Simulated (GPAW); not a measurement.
## The basis that the transmission of H2 in line between two Rh chains needs

The cell holds 16 atoms: 14 Rh and 2 H. Its edges and angles: a = 9.000 Å, b = 9.000 Å, c = 33.556 Å, α = 90.0°, β = 90.0°, γ = 90.0°. Regions: left lead, 7 atoms (7 Rh); channel, 2 atoms (2 H); right lead, 7 atoms (7 Rh). Vacuum lies along a and b. The structure is stacked along c, and the current runs across the ab planes.

* method: GPAW LCAO, PAW setups; Landauer transmission from Green's functions with principal layers (ASE), zero bias (and 1 further level or step)
* program: GPAW 26.7.0
* settings of one run: DZP basis, PBE, grid spacing 0.2 Å, smearing width 0.1 eV, energies (-3, 3, 0.075) eV, broadening 0.0001 eV, 1×1×3 SCF mesh, 10 k-points along the leads, period 11.5 Å, temperature 200 K, bias (0.1, 0.2, 0.5, 1, 1.5, 2) V
* cost: 6 runs, 26 min in all on 1 thread of Arm Neoverse N1, shared host (the runs of this entry)
* notes: The geometry was built from estimated bond lengths and not relaxed, so the numbers describe this model structure. The run had no spin polarisation, so a magnetic state, which chains and small molecules with open shells often have, wasn’t tested. The currents use the zero-bias T(E) throughout, which holds only while the bias is small against the distance to the nearest feature.
* conductance: 1.40 G₀
* transmission at the Fermi level, mean of the spins: 1.40

In the dzp basis the junction conducts 1.40 G₀ at 200 K, with T = 1.40 a spin at the Fermi level; the sz basis reaches that conductance within 10 %. At the Fermi level the three most open eigenchannels pass 0.99, 0.17 and 0.17.

**C2 in line between two Mo chains: transmission at several levels**

The cell holds 16 atoms: 14 Mo and 2 C. Its edges and angles: a = 9.000 Å, b = 9.000 Å, c = 33.950 Å, α = 90.0°, β = 90.0°, γ = 90.0°. Regions: left lead, 7 atoms (7 Mo); channel, 2 atoms (2 C); right lead, 7 atoms (7 Mo). Vacuum lies along a and b. The structure is stacked along c, and the current runs across the ab planes.

| Quantity | Value |
| --- | --- |
| method | GPAW LCAO, PAW setups; Landauer transmission from Green's functions with principal layers (ASE), zero bias (and 1 further level or step) |
| program | GPAW 26.7.0 |
| settings of one run | DZP basis, PBE, grid spacing 0.2 Å, smearing width 0.1 eV, energies (-3, 3, 0.075) eV, broadening 0.0001 eV, 1×1×3 SCF mesh, 10 k-points along the leads, period 11.25 Å, temperature 300 K, bias (0.1, 0.2, 0.5, 1, 1.5, 2) V |
| cost | 6 runs, 31 min in all on 1 thread of Arm Neoverse N1, shared host (the runs of this entry) |
| notes | The geometry was built from estimated bond lengths and not relaxed, so the numbers describe this model structure. The run had no spin polarisation, so a magnetic state, which chains and small molecules with open shells often have, wasn’t tested. The currents use the zero-bias T(E) throughout, which holds only while the bias is small against the distance to the nearest feature. |
| conductance | 2.06 G₀ |
| transmission at the Fermi level, mean of the spins | 2.06 |
| thermopower | about 0 (under 1.5 μV/K) |

In the dzp basis the junction conducts 2.06 G₀ at 300 K, with T = 2.06 a spin at the Fermi level; the sz basis reaches that conductance within 10 %. At the Fermi level the three most open eigenchannels pass 0.98, 0.98 and 0.10.

[Hosts, paths, dates, database ids (printed as entryN), source tags and the programs' standing remarks are cut or masked in the printed files.]
